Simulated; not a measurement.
# From HSE06 to G0W0: MoSeO (2H monolayer (Janus)), part 2 of 2

How far does one-shot GW move the HSE06 gap of MoSeO (2H monolayer (Janus))?

HSE06, then G0W0 on it, plane waves, PAW. Known limits of the many-body steps: finite bands, screening cutoff and k mesh; no spin-orbit coupling in G0W0.

So far. Step 2 (HSE06 levels on the mesh and at listed points): Over mesh and listed points the gap is 1.457 eV, from k = Γ to k = (0.333, 0.333, 0.000). The least direct gap found is 2.726 eV, at k = (0.333, 0.333, 0.000). The program's warnings for this run: metallic iterate.

In doubt: masses and optical values from hybrid runs of this build are listed as unsure, which bears on the screening that GW takes from such a start.

### 3. The quasiparticle correction

G0W0 replaces the xc potential by a self-energy built once from the orbitals of the start. Levels are corrected in the window of bands that the input names, at points of the mesh.

This step: G0W0 on HSE06, plane waves, PAW; PAW set soft_1.

The input, input.yaml:

```yaml
crystal:
  lattice:
    - [3.0092173086, 0.0, 0.0]
    - [-1.5046086543, 2.6060586348, 0.0]
    - [0.0, 0.0, 28.9]
  atoms:
    - { symbol: Mo, position: [0.3333333333, 0.6666666667, 0.5115069025] }
    - { symbol: O, position: [0.6666666667, 0.3333333333, 0.5492521945] }
    - { symbol: Se, position: [0.6666666667, 0.3333333333, 0.4507478055] }
  periodic: [true, true, false]
kpoints:
  mp_grid: { grid: [6, 6, 1] }
hamiltonian:
  xc: hse06
  pseudopotentials: { kind: paw, paw: { folder: soft_1 } }
scf:
  occupations: { method: fixed }
gw:
  n_empty_bands: 204
  ecut_chi: 54.0
  qp_bands: [v2, c2]
  qp_kpoints: band_edges
  screening: { model: contour_deformation }
```

On the command line:

```sh
$ dft run input.yaml --threads 4 --pin off --max-ram 17510MiB --backend cpu --events-out ev --progress --plain --runs-dir out
```

Numbers of over 12 decimals in the logs are rounded to 6 here.

Log:

```text
[...]
Crystal: 3 atoms, lattice volume = 226.639 Å³
Basis set: ecut = 420 eV, 4309 PW (Γ)
Bands: 22, of which v1, the nominal top of the filled ones, is band 18 counted from 1 (17 counted from 0)
Symmetry: 6 space group operations
[...]
k-points: 7 of 36 (time reversal used)
[...]
SCF iter   9: F=-10993.404481 eV  HF=-10993.404496 eV  |F-HF|=1.51e-5  |Δ(HF+E_count)|=   5.17e-4  Δρ=8.53e-5  dr2=1.80e-5  ethr=1.21e-5  ⟨swp⟩=3.7  Hψ=382  notcnv=0
SCF 1 stopped early in 9 iterations: F = -10993.404481 eV  dr2 = 1.80e-5
[...]
Frozen-core exchange: fock
SCF iter   1: F=—  HF=-10996.501831 eV  |F-HF|=—  |Δ(HF+E_count)|=         —  Δρ=7.41e-3  dr2=2.32e-1  ethr=5.00e-7  ⟨swp⟩=8.9  Hψ=888  notcnv=0
[...]
SCF iter   9: F=-10996.459381 eV  HF=-10996.459382 eV  |F-HF|=1.13e-6  |Δ(HF+E_count)|=   5.72e-6  Δρ=1.06e-5  dr2=1.48e-6  ethr=1.11e-8  ⟨swp⟩=4.0  Hψ=468  notcnv=0
SCF 2 stopped early in 9 iterations: F = -10996.459381 eV  dr2 = 1.48e-6
hybrid outer 1: dexx = +1.293e-2 eV, tail = 7.16e-5 eV
[...]
Frozen-core exchange: fock
SCF iter   1: F=—  HF=-10996.459448 eV  |F-HF|=—  |Δ(HF+E_count)|=         —  Δρ=2.95e-5  dr2=1.14e-6  ethr=9.94e-7  ⟨swp⟩=2.3  Hψ=345  notcnv=0
[...]
SCF iter   5: F=-10996.459450 eV  HF=-10996.459450 eV  |F-HF|=5.65e-8  |Δ(HF+E_count)|=   1.68e-8  Δρ=2.46e-6  dr2=5.92e-8  ethr=6.41e-11  ⟨swp⟩=4.0  Hψ=456  notcnv=0
SCF 3 converged in 5 iterations: F = -10996.459450 eV  dr2 = 5.92e-8
[...]
NSCF: frozen V_eff on 7 k-points
Exchange-term sweep: 0 of 7 (spin, k) points
Exchange-term sweep: 1 of 7 (spin, k) points
Exchange-term sweep: 2 of 7 (spin, k) points
Exchange-term sweep: 3 of 7 (spin, k) points
Exchange-term sweep: 4 of 7 (spin, k) points
Exchange-term sweep: 5 of 7 (spin, k) points
Exchange-term sweep: 6 of 7 (spin, k) points
Exchange-term sweep: 7 of 7 (spin, k) points
G₀W₀ screening: q 1/7
[... further progress lines ...]
[...]
Free energy (F): -10996.459450 eV
Frozen-core exchange: fock
[...]
Internal energy: -10996.459450 eV  (E = F + TS)
E sigma→0 (E₀):  -10996.459450 eV
Fermi energy:    -5.733818 eV
[...]
--- Band table (eV; the first three rows and the last of 7) ---
  k-point 0: bands = [... 14 lower, -10.1470, -7.5983, -7.5983, -5.7338, -2.7189, -2.7189]
  k-point 1: bands = [... 14 lower, -9.9787, -8.6476, -7.9027, -6.3329, -3.3823, -2.7726]
  k-point 2: bands = [... 14 lower, -11.2889, -9.2797, -7.9086, -7.2972, -3.8134, -3.1194]
  k-point 6: bands = [... 14 lower, -11.4054, -10.4854, -9.2970, -7.0033, -4.2773, -2.6262]
  the weakly bound empty levels are not read free of the cell's end (exact_exchange)
  guard bands above this table: 2 of the run's 22 bands. The solve was not asked for them (output.publish_guard_bands: true or output.eigenvalues: true publishes all)
--- G₀W₀: contour deformation, 7 samples at zero and on the imaginary axis and 2 off it, 36 q-points, 204 empty bands' worth ---
  eigenvalues of the whole cell's RPA ε∞ on this k-mesh (on a slab, of 1 + 4πα/V) = 1.1461, 3.1706, 3.1706; static W/v taken at q = 0 is 0.522646
  gw.qp_kpoints: band_edges: 7 of 7 stored k-points solved, in 1 pass; an edge of the gap read off the rows below is read off those points alone
    ik  band        ε_KS         Σx   Σc(E_QP)       V_xc       Z   E_QP_lin       E_QP  E_QP is
     0    17     -7.5983   -21.0169     1.4425   -20.0069  0.7552    -7.1689    -7.1658  root
     0    18     -5.7338   -21.2806     1.4865   -20.2241  0.7506    -5.3060    -5.3037  root
     0    19     -2.7189   -16.3294    -3.8880   -21.0555  0.7442    -1.8629    -1.8809  root
     0    20     -2.7189   -16.3294    -3.8880   -21.0555  0.7442    -1.8629    -1.8809  root
     1    17     -7.9027   -20.4688     1.4674   -19.3896  0.7544    -7.5174    -7.5145  root
     1    18     -6.3329   -21.7828     1.7327   -20.5283  0.7474    -5.8580    -5.8546  root
     1    19     -3.3823   -14.0512    -3.4441   -18.2335  0.7626    -2.6319    -2.6441  root
     1    20     -2.7726   -15.9826    -3.5228   -20.3268  0.7460    -1.9338    -1.9513  root
     2    17     -7.9086   -20.1615     1.7298   -18.7686  0.7611    -7.5735    -7.5717  root
     2    18     -7.2972   -21.0581     1.9153   -19.5882  0.7418    -6.8557    -6.8519  root
     2    19     -3.8134   -14.3084    -3.5645   -18.6095  0.7576    -3.0652    -3.0769  root
     2    20     -3.1194   -16.0547    -3.7220   -20.6036  0.7475    -2.2756    -2.2925  root
     3    17     -7.7222   -20.1885     1.9646   -18.5435  0.7650    -7.4045    -7.4027  root
     3    18     -7.0572   -20.9488     1.8964   -19.4685  0.7483    -6.6441    -6.6411  root
     3    19     -3.5923   -14.6134    -3.9265   -19.2616  0.7479    -2.8577    -2.8707  root
     3    20     -2.9978   -16.7970    -4.0948   -21.7368  0.7394    -2.1341    -2.1528  root
     4    17     -8.6254   -19.2659     1.8508   -17.6832  0.7547    -8.3580    -8.3573  root
     4    18     -6.9469   -21.4640     1.8212   -20.1121  0.7476    -6.4814    -6.4777  root
     4    19     -3.9405   -14.4662    -3.3474   -18.5819  0.7623    -3.1606    -3.1724  root
     4    20     -3.0272   -15.2446    -3.8101   -19.8180  0.7456    -2.2476    -2.2640  root
     5    17     -9.1438   -20.9352     2.8162   -18.4497  0.7426    -8.8155    -8.8131  root
     5    18     -6.9673   -20.5344     1.4244   -19.5148  0.7525    -6.5651    -6.5625  root
     5    19     -3.8428   -15.1782    -3.5610   -19.5144  0.7508    -3.0540    -3.0676  root
     5    20     -2.9083   -15.7922    -3.9925   -20.5787  0.7418    -2.0970    -2.1142  root
     6    17     -9.2970   -22.0509     3.1699   -19.3001  0.7300    -8.8832    -8.8779  root
     6    18     -7.0033   -19.7807     0.9423   -19.2176  0.7546    -6.6263    -6.6242  root
     6    19     -4.2773   -16.0863    -3.4404   -20.3675  0.7496    -3.4220    -3.4365  root
     6    20     -2.6262   -14.1163    -3.8311   -18.6700  0.7515    -1.8891    -1.9037  root
```

The job ended after 3.1 min (4 threads of Arm Neoverse V1, shared host; peak memory 2.8 GiB; 11 min of CPU time).

Numbers from this step:

| Property | Result |
| --- | --- |
| bands summed | 222 |
| plane waves in the screening matrix | 197 |
| q-points in the mesh | 36 |
| G0W0 gap over the corrected points | 1.867 eV |
| k of the valence top | 0, 0, 0 |
| k of the conduction bottom | 0.3333, 0.3333, 0 |
| starting gap on the mesh | 1.457 eV |
| Z at the valence top | 0.7506 |
| Z at the conduction bottom | 0.7496 |
| least direct G0W0 gap over the corrected points | 3.188 eV |

Over all 7 irreducible mesh points the G0W0 gap is 1.867 eV, from k = Γ to k = (0.333, 0.333, 0.000). The HSE06 gap of this run on the mesh is 1.457 eV. The two states that bound the G0W0 gap lie that far apart at the start, so the correction of the gap is 1.867 − 1.457 = +0.410 eV. The program's warnings for this run: metallic iterate.

Labels follow the order of the start: v1 is the top filled band, c1 the lowest empty one; levels that stay degenerate share a row, the window can cut a multiplet, doubted levels are not marked in this list, bands outside the window were not corrected, and the list may be a part of the corrected levels. Levels before and after the correction, in eV, zero at the valence-band top of each column:

```tsv
	conduction bottom	valence top
HSE06	1.46	0.00
G0W0	1.87	0.00
```

```tsv
	level	occupation	energy (eV)
HSE06	Γ v2	2	-1.865
HSE06	Γ v1	2	0.000
HSE06	Γ c1-c2	0	3.015
HSE06	(0.333 0.333 0) v2	2	-3.563
HSE06	(0.333 0.333 0) v1	2	-1.270
HSE06	(0.333 0.333 0) c1	0	1.457
HSE06	(0.333 0.333 0) c2	0	3.108
G0W0	Γ v2	2	-1.862
G0W0	Γ v1	2	0.000
G0W0	Γ c1-c2	0	3.423
G0W0	(0.333 0.333 0) v2	2	-3.574
G0W0	(0.333 0.333 0) v1	2	-1.320
G0W0	(0.333 0.333 0) c1	0	1.867
G0W0	(0.333 0.333 0) c2	0	3.400
```

The parts of the quasiparticle energy for the two states that bound the G0W0 gap, in eV on the run's own scale (QP = start + Σx + Σc − Vxc, with Σc at the quasiparticle energy):

```tsv
edge	k	band	start	Σx	Σc	Vxc	Z	QP
valence top	Γ	18	−5.734	−21.281	1.486	−20.224	0.751	−5.304
conduction bottom	(0.333, 0.333, 0.000)	19	−4.277	−16.086	−3.440	−20.367	0.750	−3.437
```

For a hybrid start, Vxc holds its share of exact exchange.

### 4. The runs together

Each gap is the least one over the points named; times are wall times on shared hosts, not benchmarks. A G0W0 time includes the run's own self-consistent start. Runs with listed points see these and the mesh alone, so an edge that moves elsewhere is missed.

```tsv
level	mesh	files, cutoff	bands summed, screening	points	gap (eV)	valence top	conduction bottom	least direct gap (eV)	time
HSE06	6×6×1	soft_1 PAW, 420 eV	-	mesh and listed points	1.457	Γ	(0.333, 0.333, 0.000)	2.726	55 s
G0W0@HSE06	6×6×1	soft_1 PAW, 420 eV	222, 54 eV	all 7 irreducible mesh points	1.867	Γ	(0.333, 0.333, 0.000)	3.188	3.1 min
```

### 5. Results

* HSE06 gap over mesh and listed points: 1.457 eV, from k = Γ to k = (0.333, 0.333, 0.000)
* G0W0@HSE06 gap over all 7 irreducible mesh points: 1.867 eV, from k = Γ to k = (0.333, 0.333, 0.000)
* GW settings: 6×6×1 mesh, 204 empty bands, screening to 54 eV, PAW set soft_1 files
* known limits: finite bands, screening cutoff and k mesh; no spin-orbit coupling in G0W0

In words: Over all 7 irreducible mesh points the G0W0 gap is 1.867 eV, from k = Γ to k = (0.333, 0.333, 0.000). The HSE06 gap of this run on the mesh is 1.457 eV. The two states that bound the G0W0 gap lie that far apart at the start, so the correction of the gap is 1.867 − 1.457 = +0.410 eV. The valence state moves by −5.304 − (−5.734) = +0.430 eV and the conduction state by −3.437 − (−4.277) = +0.840 eV, on the run's own scale; how far single levels stand from their limit in bands is not shown. Both edges that HSE06 shows over mesh and listed points lie at k points where levels were corrected. Levels at other points were not corrected, so a lower G0W0 gap elsewhere in the zone is not ruled out. No second run with other bands and screening cutoff is shown, so the distance to the basis limit is not known. On another start, G0W0@LDA runs of this series (6×6×1 mesh, soft_1 PAW; not shown as steps) give 1.890 eV with 90 bands and 27 eV, 1.684 eV with 222 bands and 54 eV, 1.655 eV with 457 bands and 90 eV and 1.676 eV with 825 bands and 135 eV. G0W0 on other starts in this series, not shown as steps and not all at these settings: 1.684 eV on LDA (6×6×1, soft_1 PAW, 222 bands, 54 eV). Two runs of this series at another level, not shown as steps, test spin-orbit coupling. LDA+SOC against LDA: 0.864 − 0.879 = −0.015 eV, with the same mesh, set of files (read in its fully relativistic form for the spin-orbit run) and cutoff, and both edges at the same k points. What spin-orbit coupling does to the G0W0 levels was not computed, so no sum with the G0W0 gap is formed. For the G0W0 step: the program's warnings for this run: metallic iterate. The G0W0 runs are scalar-relativistic. No pair of G0W0 runs that differ in the mesh alone is shown (6×6×1 is a supercell whose nearest images lie 18 Å apart), so the error from the mesh is not known here. G0W0 is shown with one set of atomic data (soft_1 PAW), so the error from the files is not known here.

[Paths, hosts, dates, memory and timing lines, banners, echoed tables and standing remarks are left out of the program output.]

[Logs are printed without paths, hosts, clocks, repeated set-up lines and the standing remarks that a program may print on its own settings, such as how far it seeks lower states.]

[Runs of the session that timed out or met a known fault of the program may be left out.]

[Cells called generated may have been cut or substituted from an entry of the Crystallography Open Database or the Materials Project.]

[Hosts, paths, dates, database ids (printed as entryN), source tags and the programs' standing remarks are cut or masked in the printed files.]
